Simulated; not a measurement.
Entries from a set of simulations; values are calculated unless marked as measured.

```json
{"subject": "TaSb (built on the sites of a database entry of TaN): the cell at rest", "lattice_ang": [[3.5226, -0.0, 0.0], [-1.7613, 3.0507, 0.0], [0.0, 0.0, 3.733]], "atoms": [["Ta", 0.3333, 0.6667, 0.5], ["Sb", 0.0, 1.0, 0.0]], "method": "DFT LDA, scalar-relativistic, plane waves, norm-conserving pseudopotentials", "program": "unnamed code", "settings_of_one_run": "cutoff 1142.88 eV, 12×12×10 k-mesh, Methfessel-Paxton occupations, smearing width 0.15 eV", "cost": "4 runs, 1.8 min in all on 4 threads of Arm Neoverse V1, shared host (the runs of this entry)", "notes": "The structure was built from a prototype and need not be the compound’s stable phase. Spin-orbit coupling is left out, which can matter for the heavy elements here. The starting cell was built on a prototype and not taken from a measurement, so the phase need not exist.", "results": {"space_group_after_relaxation_within_0p01_a": "P-6m2", "lattice_constant_a": "3.523 Å", "lattice_constant_b": "3.523 Å", "lattice_constant_c": "3.733 Å", "volume_per_atom": "20.1 Å³"}}
```

[Logs are printed without paths, hosts, clocks, repeated set-up lines and the standing remarks that a program may print on its own settings, such as how far it seeks lower states.]

[Hosts, paths, dates, database ids (printed as entryN), source tags and the programs' standing remarks are cut or masked in the printed files.]
